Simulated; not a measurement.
# MgH2SeO: complex band structure

Aim: relax a made-up compound, MgH2SeO, and see how good a tunnel barrier it would be. It is built by putting Se for part of the O in the MgH2O2 structure of space group C2, with the volume rescaled by atomic radii. The parent structure comes from the Materials Project.

Calculated with an electronic-structure code; PBEsol DFT, plane waves, PAW files, in the first sound run; inputs show where later runs differ.

Report form: the programs' logs are mostly left out.

The structure was built from a prototype and need not be the compound's stable phase.

**1. The structure**

The structure is triclinic, space group P1 (No. 1). The conventional cell has a = 3.468 Å, b = 3.480 Å, c = 5.350 Å, α = 94.29°, β = 90.00°, γ = 119.89°. Mg has 3 Se at 2.29 to 2.33 Å and 3 O at 2.29 to 2.33 Å nearest. H has 1 O at 1.06 Å nearest. H has 1 Se at 1.06 Å nearest. O has 1 H at 1.06 Å and 3 Mg at 2.29 to 2.33 Å nearest. Nearest to Se lie 1 H at 1.06 Å and 3 Mg at 2.29 to 2.33 Å. It derives from MgH2O2. Se for part of the O in the MgH2O2 structure of space group C2. Farther neighbours and most contacts between anions are not listed.

**2. Relaxing the new crystal**

The substituted atoms don't fit the parent's cell, so cell and atoms relax together. A small smearing keeps the run stable in case the gap closes on the way.

File input.yaml:

```yaml
crystal:
  lattice:
    - [3.016827447, -1.7340720468, 0.0]
    - [3.016827447, 1.7340720468, 0.0]
    - [-0.4616087258, 0.0, 5.3299175644]
  atoms:
    - { symbol: Mg, position: [0.969525, 0.030475, 0.0] }
    - { symbol: H, position: [0.192992, 0.412424, 0.592471] }
    - { symbol: H, position: [0.587576, 0.807008, 0.407529] }
    - { symbol: O, position: [0.283862, 0.34134, 0.784642] }
    - { symbol: Se, position: [0.65866, 0.716138, 0.215358] }
kpoints:
  mp_grid: { grid: [8, 8, 4] }
scf:
  occupations: { method: gaussian, width: 0.03 }
hamiltonian:
  xc: pbesol
output:
  forces: true
  stress: true
relax:
  f_tol: 0.02
  max_steps: 60
  cell: {}
```

The run is started by

```sh
dft run input.yaml --threads 2 --pin off --max-ram 4096MiB --backend cpu --events-out ev --progress --plain --runs-dir out
```

The job ended after 1.8 min (2 threads of Intel Xeon 6975P-C (Granite Rapids), shared host; peak memory 0.56 GiB).

Step by step (22 of 35):

```tsv
step	energy less that of the first step (eV)	largest force component (eV/Å)	pressure (GPa)	volume (Å³)
1	0.0000	23.7127	36.25	55.77
3	-4.6241	1.7297	3.31	63.03
4	-4.8002	0.7747	0.52	62.76
6	-4.8811	0.8355	0.72	59.76
7	-4.9779	0.4707	0.86	58.97
9	-5.1048	0.3637	-0.69	60.71
11	-5.1833	0.4504	-0.95	62.44
12	-5.2045	0.2431	-0.46	61.98
14	-5.2208	0.0252	-0.04	61.22
16	-5.2244	0.0614	-0.03	60.99
17	-5.2262	0.0753	-0.02	60.82
19	-5.2280	0.0441	-0.02	60.63
20	-5.2284	0.0049	-0.01	60.61
22*	-5.2522	0.0071	0.41	60.55
24	-5.2587	0.0626	0.09	60.47
25	-5.2592	0.0268	-0.01	60.71
27	-5.2595	0.0196	0.02	60.66
29	-5.2595	0.0035	0.00	60.68
30*	-5.2619	0.0036	0.05	60.68
32	-5.2627	0.0250	0.07	60.60
33	-5.2627	0.0151	0.04	60.60
35*	-5.2628	0.0054	0.01	60.59
```

Relaxation steps marked * repeat the geometry before them on a plane-wave basis chosen anew for their cell, so energy and pressure can jump there. Other such steps can lie between the rows shown. Relaxation steps 15, 28 were tried and not accepted.

```tsv
cell as run	before	after	change
a (Å)	3.480	3.531	+1.5 %
b (Å)	3.480	3.540	+1.7 %
c (Å)	5.350	5.847	+9.3 %
α (°)	94.29	103.84	+10.1 %
β (°)	94.29	105.82	+12.2 %
γ (°)	59.78	60.29	+0.9 %
volume (Å³/atom)	11.15	12.12	+8.7 %
```

The atoms that moved most (Å, as changes of fractional coordinates times the final cell):

```tsv
atom	dx	dy	dz	length
Se5	0.566	-0.439	0.370	0.806
H3	-0.110	0.480	-0.466	0.678
H2	-0.347	-0.125	0.297	0.474
Mg1	0.027	0.043	-0.392	0.396
O4	-0.136	0.040	0.191	0.238
```

Final coordinates:

```xyz
5
Lattice="3.0328 -1.7678 -0.3801 3.0414 1.7827 -0.3183 -1.0816 0.0937 5.7454" Properties=species:S:1:pos:R:3 pbc="T T T"
Mg    3.0597   -1.6161   -0.7704
H     0.8516    0.3247    3.4961
H     3.6861    0.9184    1.3957
O     0.9143    0.2201    4.4829
Se    4.5089   -0.3062    1.1288
```

This step gave:

```yaml
free_energy: -7931.0745 eV
fermi_energy: 7.215 eV
pressure: 0.009799 GPa
```

The largest force component on a free atom ends at 0.0054 eV/Å.

**3. Band edges**

The energy window and the wavevectors of the next steps follow from the band edges, so these are searched first, off the mesh as well.

File input.yaml:

```yaml
crystal:
  lattice:
    - [3.0328225156, -1.7678033131, -0.3800581069]
    - [3.0413809041, 1.7826926491, -0.318325322]
    - [-1.0816381645, 0.0937331376, 5.7454340865]
  atoms:
    - { symbol: Mg, position: [0.947422166, 0.0365839745, -0.0693983401] }
    - { symbol: H, position: [0.1802868088, 0.3273221843, 0.6385604156] }
    - { symbol: H, position: [0.4162399202, 0.9110523901, 0.3209270328] }
    - { symbol: O, position: [0.2565238677, 0.3349453241, 0.8157759629] }
    - { symbol: Se, position: [0.8921422373, 0.6974811269, 0.2941349288] }
kpoints:
  mp_grid: { grid: [8, 8, 4] }
  band_path: { path: [VBM, CBM], npoints: 30 }
scf:
  occupations: { method: fixed }
hamiltonian:
  xc: pbesol
output:
  eigenvalues: true
  write_potential: true
  write_density: true
  volumetric_format: npy
  elf: true
```

It took 8.3 s on 2 threads; peak memory 0.52 GiB; 16 s of CPU time.

Numbers from this step:

```yaml
free_energy: -7931.0746 eV
fermi_energy: 6.835 eV
gap_on_the_k_mesh: 0.7602 eV
gap_on_path: 0.7602 eV, by band count; negative where bands overlap
direct_gap_on_path: 0.7602 eV
edge_places_on_path: 0, 0 1/A along the path
```

Levels at VBM (eV): -4.51, -4.40, -3.19, -2.39, 0.00, 0.76, 2.24, 6.57.

Valence density in the ac plane at fractional y = 0.327, with atoms of H and O within 0.2 Å of it. It is the smooth field of the valence electrons, not physical close to the nuclei.

Ten steps, logarithmic in the rise over the least value, from '0' (0.0 e/Å³) to '9' (6.9 e/Å³), each cell a mean:
```
22345443211222
24567764321222
35789874321112
46899974311112
57999864210012
46898753100012
46776532100012
35665321000002
34654210000001
23432100000001
12221100000001
11211100000001
22221100000011
22222110000112
33332110001122
33332110001123
44332110011233
43321100011233
33321100011233
32211000011223
22111000011222
21111111111222
11222222111222
```
Columns run along a (3.5 Å), rows up along c (5.8 Å). Atoms in or near the plane, at fractional coordinates: H at (0.18, 0.64), O at (0.26, 0.82).

Electrostatic potential energy in the ac plane at fractional y = 0.327, with atoms of H and O within 0.2 Å of it. With pseudopotentials it is smooth inside the atoms' cores, unlike the true potential.

Ten even steps from '0' (-35 eV) to '9' (11 eV), each cell a mean:
```
89998899887777
89853479887778
88410148887788
85100049888888
84000169998899
85101489999999
87204899999999
85005899999999
84017999999999
86568999999999
98899999999999
99999999999999
99999999999999
99999999999999
99999999999999
98899999999999
88899999999999
88899999999999
88999999999999
99999999999998
89999999999888
89999999998888
89999999988777
```
Columns run along a (3.5 Å; values clipped at the 3rd and 97th percentile), rows up along c (5.8 Å). Atoms in or near the plane, at fractional coordinates: H at (0.18, 0.64), O at (0.26, 0.82).

ELF in the ac plane at fractional y = 0.327, with atoms of H and O within 0.2 Å of it. It is the smooth field of the valence electrons, not physical close to the nuclei.

Ten even steps from '_' (0.01) to '@' (0.95), each cell a mean:
```
__::==**####**++::__________
::**##%%%%%%%%##==__________
**%%%%####%%%%%%++..______..
%%%%%%====##%%%%++..____..==
##%%##====##%%##==..____::++
##############++--______::==
**##@@@@%%##++::..______..--
**%%@@@@%%++--..________..::
++@@@@@@##--..____________..
--**##**--..______________..
..::::..____________________
....::....__________________
--====--::..____________..::
++****++--..__________..::==
####**++--..__________..--++
######++--..________..::==**
%%%%##++--..________..--**##
%%%%##++::__________::++##%%
%%%%**==..________..--++##%%
%%##++::__________..--++##%%
++==::____________..::--==++
::..__________________......
____....::--::..____________
```
Columns run along a (3.5 Å), rows up along c (5.8 Å). Atoms in or near the plane, at fractional coordinates: H at (0.18, 0.64), O at (0.26, 0.82).

The searched edges give 0.760 eV, as on the mesh.

**4. Complex bands, plane (010), k-mesh 8×4×8**

This step: PBEsol DFT, plane waves, PAW files; complex bands by layer matching along the plane's normal.

The same crystal is laid in a cell whose first two vectors span the (010) plane (indices of the standard conventional cell, whose axes can be ordered otherwise than in the bulk input). At fixed energy and wavevector in the plane the solver finds all kz, real and complex. A few wavevectors are listed, (0, 0) and (0.5, 0) in units of the plane's reciprocal vectors; the slowest state needn't be among them.

File input.yaml:

```yaml
crystal:
  lattice:
    - [3.551042912, 0.0, 0.0]
    - [-0.190992818, 5.843993635, 0.0]
    - [1.784214221, 0.905590572, 2.919898495]
  atoms:
    - { symbol: Mg, position: [0.947422166, 0.9306016599, 0.0159938595] }
    - { symbol: H, position: [0.1802868088, 0.6385604156, 0.4923910069] }
    - { symbol: H, position: [0.4162399202, 0.3209270328, 0.6727076897] }
    - { symbol: O, position: [0.2565238677, 0.8157759629, 0.4085308082] }
    - { symbol: Se, position: [0.8921422373, 0.2941349288, 0.4103766358] }
kpoints:
  mp_grid: { grid: [8, 4, 8] }
scf:
  occupations: { method: fixed }
hamiltonian:
  xc: pbesol
output:
  eigenvalues: true
  transmission:
    leads: [[0, 0]]
    kpoints: [[0.0, 0.0], [0.5, 0.0]]
    e_range: [-1.0, 1.76]
    de: 0.05
```

Run time: 13 s. Hardware: 2 threads; peak memory 0.49 GiB; 19 s of CPU time.

Numbers from this step:

```yaml
level_to_which_the_leads_are_filled: 0.3801 eV from the Fermi level
decay_constant_at_the_filling_level_zone_centre: 0.1008 Å⁻¹
decay_constant_at_the_filling_level_slowest_listed_point: 0.1008 Å⁻¹
```

K parallel (0, 0); values up to 1.5 1/Å, a degenerate pair printed once or twice; energies at which all values exceed this have no row. The Im kz of the slowest decaying states by energy, zero at the highest filled level on the SCF mesh:

```tsv
energy (eV)	decay 1 (Å⁻¹)	decay 2 (Å⁻¹)	decay 3 (Å⁻¹)	decay 4 (Å⁻¹)
-1.00	0.324	0.386	1.01	1.12
-0.85	0.335	0.393	0.991	1.12
-0.70	0.344	0.398	0.972	1.13
-0.60	0.348	0.400	0.959	1.13
-0.45	0.353	0.381	0.425	0.940
-0.30	0.356	0.360	0.448	0.920
-0.20	0.348	0.357	0.460	0.906
-0.05	0.329	0.357	0.475	0.885
0.00	0.00188	0.322	0.356	0.480
0.10	0.0628	0.308	0.355	0.488
0.25	0.0905	0.286	0.352	0.500
0.40	0.101	0.262	0.348	0.510
0.50	0.0993	0.246	0.344	0.516
0.65	0.0778	0.223	0.338	0.523
0.80	0.206	0.330	0.530	0.752
0.90	0.198	0.324	0.533	0.734
1.05	0.189	0.313	0.538	0.707
1.20	0.181	0.301	0.542	0.678
1.35	0.173	0.287	0.545	0.647
1.50	0.163	0.271	0.547	0.615
1.60	0.156	0.258	0.547	0.592
1.75	0.141	0.237	0.548	0.555
```

K parallel (0, 0). Re kz of states that move upwards, channel 1 against energy, zero at the highest filled level on the SCF mesh:

```tsv
energy (eV)	Re kz of states that move upwards, channel 1 (Å⁻¹)
-1.00	-0.329
-0.90	-0.298
-0.80	-0.269
-0.70	-0.240
-0.60	-0.213
-0.55	-0.200
-0.45	-0.173
-0.35	-0.146
-0.25	-0.118
-0.15	-0.0872
-0.05	-0.0480
0.00	-
0.05	-
0.15	-
0.25	-
0.35	-
0.40	-
0.50	-
0.60	-
0.70	-
0.80	0.0540
0.90	0.108
1.00	0.149
1.10	0.184
1.20	0.216
1.30	0.246
1.35	0.260
1.45	0.288
1.55	0.314
1.65	0.339
1.75	0.364
```

K parallel (0.5, 0); values up to 1.5 1/Å, a degenerate pair printed once or twice; energies at which all values exceed this have no row. The Im kz of the slowest decaying states by energy, zero at the highest filled level on the SCF mesh:

```tsv
energy (eV)	decay 1 (Å⁻¹)	decay 2 (Å⁻¹)	decay 3 (Å⁻¹)	decay 4 (Å⁻¹)
-1.000	0.155	0.261	0.575	0.866
-0.800	0.188	0.264	0.596	0.875
-0.600	0.211	0.266	0.615	0.885
-0.400	0.228	0.266	0.632	0.896
-0.200	0.241	0.264	0.647	0.909
0.000	0.251	0.260	0.661	0.925
0.200	0.255	0.257	0.675	0.944
0.400	0.247	0.262	0.689	0.972
0.600	0.238	0.264	0.703	1.00
0.800	0.227	0.264	0.719	0.970
1.000	0.214	0.262	0.735	0.932
1.200	0.198	0.259	0.749	0.891
1.400	0.179	0.253	0.755	0.851
1.600	0.155	0.245	0.746	0.815
```

At the listed wavevectors the last open channel is at -0.05 eV and the next at +0.80 eV on the grid. At +0.40 eV, the grid energy nearest the filling level (the middle of the gap on the SCF mesh), the slowest state at the listed wavevectors decays with κ = 0.101 Å⁻¹, its amplitude falling by e over 9.9 Å. Through 1 nm of this crystal that state's transmission falls by exp(−2 × 0.101 Å⁻¹ × 10 Å) = 0.13.

**5. Decay over the two-dimensional zone**

The listed points could miss the slowest state, so one energy near mid-gap is solved on a mesh of 14×8.

input.yaml: that of step 4 with these lines changed.

```diff
@@ -19,6 +19,2 @@
   eigenvalues: true
-  transmission:
-    leads: [[0, 0]]
-    kpoints: [[0.0, 0.0], [0.5, 0.0]]
-    e_range: [-1.0, 1.76]
-    de: 0.05
+  transmission: { leads: [[0, 0]], kmesh: [14, 8], e_range: [0.38, 0.39], de: 0.05 }
```

Wall time 15 s (2 threads); peak memory 0.57 GiB.

This step gave:

```yaml
least_decay_constant_on_the_mesh: 0.1002 Å⁻¹
```

Slowest decay constant (1/Å; 0 where a channel is open) over k1 and k2. At 0.3800 eV from the Fermi level.

Ten even steps from '0' (0.100) to '9' (0.287):
```
77788831399887
77788731399987
78888720299988
78899810189988
78899920278888
77899931378877
77889931388877
67789831389877
```
Columns: k1 (b1) from -0.5 to 0.429; rows upwards: k2 (b2) from -0.5 to 0.375.

The least value on the mesh is 0.100 Å⁻¹ at +0.38 eV. At that energy the listed points give about 0.100 Å⁻¹ by interpolation, so the mesh holds no clearly slower state.

**6. Decaying states in the gap, plane (001), k-mesh 8×8×4**

The same for the (001) plane, at (0, 0) and (0.5, 0), to see how the decay depends on direction.

File input.yaml:

```yaml
crystal:
  lattice:
    - [3.530946775, 0.0, 0.0]
    - [1.776884472, 3.074506031, 0.0]
    - [1.594393088, -0.700869865, 5.581705114]
  atoms:
    - { symbol: Mg, position: [0.9840061405, 0.9634160255, 0.0693983401] }
    - { symbol: H, position: [0.5076089931, 0.6726778157, 0.3614395844] }
    - { symbol: H, position: [0.3272923103, 0.0889476099, 0.6790729672] }
    - { symbol: O, position: [0.5914691918, 0.6650546759, 0.1842240371] }
    - { symbol: Se, position: [0.5896233642, 0.3025188731, 0.7058650712] }
kpoints:
  mp_grid: { grid: [8, 8, 4] }
scf:
  occupations: { method: fixed }
hamiltonian:
  xc: pbesol
output:
  eigenvalues: true
  transmission:
    leads: [[0, 0]]
    kpoints: [[0.0, 0.0], [0.5, 0.0]]
    e_range: [-1.0, 1.76]
    de: 0.06
```

The job ended after 6.3 s (2 threads; peak memory 0.5 GiB; 10 s of CPU time).

Numbers from this step:

```yaml
decay_constant_at_the_filling_level_zone_centre: 0.1411 Å⁻¹
decay_constant_at_the_filling_level_slowest_listed_point: 0.1411 Å⁻¹
```

K parallel (0, 0); values up to 1.5 1/Å, a degenerate pair printed once or twice; energies at which all values exceed this have no row. Im kz of the slowest decaying states against energy, zero at the highest filled level on the SCF mesh:

```tsv
energy (eV)	decay 1 (Å⁻¹)	decay 2 (Å⁻¹)	decay 3 (Å⁻¹)	decay 4 (Å⁻¹)
-1.00	0.238	1.03	1.07	1.32
-0.88	0.236	1.02	1.05	1.32
-0.70	0.232	1.01	1.01	1.31
-0.58	0.227	0.977	0.997	1.30
-0.46	0.222	0.938	0.986	1.30
-0.28	0.212	0.856	0.966	1.29
-0.16	0.204	0.763	0.950	1.28
-0.04	0.195	0.510	0.931	1.28
0.02	0.182	0.460	0.921	1.27
0.08	0.180	0.683	0.913	1.27
0.26	0.159	0.845	0.914	1.26
0.38	0.141	0.872	0.920	1.25
0.50	0.119	0.886	0.924	1.25
0.68	0.0674	0.892	0.926	1.24
0.80	0.891	0.925	1.23	1.25
0.92	0.887	0.923	1.22	1.24
1.04	0.877	0.922	1.21	1.23
1.22	0.852	0.921	1.20	1.22
1.34	0.825	0.923	1.19	1.21
1.46	0.788	0.928	1.18	1.19
1.64	0.715	0.939	1.17	1.17
1.76	0.658	0.946	1.16	1.16
```

K parallel (0.5, 0); values up to 1.5 1/Å, a degenerate pair printed once or twice; energies at which all values exceed this have no row. The Im kz of the slowest decaying states by energy, zero at the highest filled level on the SCF mesh:

```tsv
energy (eV)	decay 1 (Å⁻¹)	decay 2 (Å⁻¹)	decay 3 (Å⁻¹)
-1.00	0.302	0.487	0.831
-0.88	0.314	0.488	0.829
-0.82	0.319	0.488	0.827
-0.70	0.329	0.489	0.824
-0.64	0.333	0.489	0.822
-0.52	0.341	0.488	0.818
-0.40	0.347	0.488	0.814
-0.34	0.349	0.487	0.812
-0.22	0.353	0.486	0.807
-0.16	0.355	0.485	0.804
-0.04	0.357	0.484	0.798
0.02	0.357	0.483	0.795
0.14	0.358	0.481	0.789
0.26	0.357	0.480	0.782
0.32	0.356	0.479	0.779
0.44	0.354	0.477	0.771
0.50	0.352	0.476	0.768
0.62	0.348	0.474	0.759
0.74	0.342	0.472	0.751
0.80	0.339	0.471	0.746
0.92	0.332	0.469	0.737
0.98	0.328	0.468	0.732
1.10	0.319	0.465	0.722
1.16	0.314	0.464	0.717
1.28	0.302	0.461	0.706
1.40	0.290	0.458	0.694
1.46	0.283	0.457	0.688
1.58	0.268	0.453	0.675
1.64	0.260	0.451	0.669
1.76	0.241	0.447	0.655
```

At +0.38 eV, the grid energy nearest the filling level (the middle of the gap on the SCF mesh), the slowest state at the listed wavevectors decays with κ = 0.141 Å⁻¹, its amplitude falling by e over 7.1 Å; the first such run, plane (010), gave 0.101 Å⁻¹.

**7. Band edges at another level, cutoff 500 eV**

This step: r2SCAN DFT, plane waves, PAW files.

The edges again with r2SCAN, at the same atoms. Against that run the cutoff is 500 eV against 420.

File input.yaml:

```yaml
crystal:
  lattice:
    - [3.0328225156, -1.7678033131, -0.3800581069]
    - [3.0413809041, 1.7826926491, -0.318325322]
    - [-1.0816381645, 0.0937331376, 5.7454340865]
  atoms:
    - { symbol: Mg, position: [0.947422166, 0.0365839745, -0.0693983401] }
    - { symbol: H, position: [0.1802868088, 0.3273221843, 0.6385604156] }
    - { symbol: H, position: [0.4162399202, 0.9110523901, 0.3209270328] }
    - { symbol: O, position: [0.2565238677, 0.3349453241, 0.8157759629] }
    - { symbol: Se, position: [0.8921422373, 0.6974811269, 0.2941349288] }
kpoints:
  mp_grid: { grid: [8, 8, 4] }
  band_path: { path: [VBM, CBM], npoints: 30 }
scf:
  occupations: { method: fixed }
hamiltonian:
  xc: r2scan
output:
  eigenvalues: true
```

The job ended after 18 s (2 threads; peak memory 0.67 GiB).

This step gave:

```yaml
free_energy: -8007.9303 eV
fermi_energy: 6.696 eV
gap_on_the_k_mesh: 1.406 eV
gap_on_path: 1.406 eV, by band count; negative where bands overlap
direct_gap_on_path: 1.406 eV
```

Levels at VBM (eV): -4.77, -4.65, -3.32, -2.47, 0.00, 1.41, 2.73, 7.26.

The searched edges give 1.41 eV, as on the mesh.

Between step 3 and this run (r2SCAN and cutoff 500 eV) the value for the gap on the k-mesh moves from 0.760 eV to 1.41 eV.

(Part 1 of 2 ends here.)

[Logs are printed without paths, hosts, clocks, repeated set-up lines and the standing remarks that a program may print on its own settings, such as how far it seeks lower states.]

[Hosts, paths, dates, database ids (printed as entryN), source tags and the programs' standing remarks are cut or masked in the printed files.]
